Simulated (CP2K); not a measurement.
The C K edge of 2-methylimidazole was computed by TDDFT (CP2K XAS_TDP, aug-cc-pVDZ, TDA) at these levels: BHandHLYP, PBEh(45%) and PBEh(45%) + GW2X. The first three lines of C1 (bonded to C and 3 H) with a strength over 0.0015, energy in eV and strength:

```tsv
run	first	second	third
1	283.88 (0.005)	284.11 (0.010)	284.88 (0.007)
2	284.41 (0.004)	285.73 (0.013)	286.19 (0.007)
3	290.28 (0.005)	290.51 (0.010)	291.28 (0.007)
```

**Question.** Which run is which?

Run 1: PBEh(45%) (45 % exact exchange). Run 2: BHandHLYP (50 % exact exchange). Run 3: PBEh(45%) + GW2X (45 % exact exchange). Self-interaction lifts the core level, so the uncorrected lines rise with the share of exact exchange. The GW2X run keeps the spacings of its parent: 0.23 eV between the first two lines in run 3, 0.23 eV in run 1. Its shift is +6.40 eV, since the Kohn–Sham level at this share of exchange lies that far above the quasiparticle level.

What the underlying runs cost (CP2K, core-level spectrum, C4H6N2, 12 atoms, basis aug-cc-pVDZ), all on 2 threads of Arm Neoverse V1, shared host:

| level | runs | wall time |
| --- | --- | --- |
| PBEh(45%), all-electron | 2 | 39 to 93 s each |
| BHandHLYP, all-electron | 1 | 1.7 min |

[Banner, clock and machine lines of the logs are left out without a mark of their own.]

[Logs are printed without paths, hosts, clocks, repeated set-up lines and the standing remarks that a program may print on its own settings, such as how far it seeks lower states.]

[Hosts, paths, dates, database ids (printed as entryN), source tags and the programs' standing remarks are cut or masked in the printed files.]
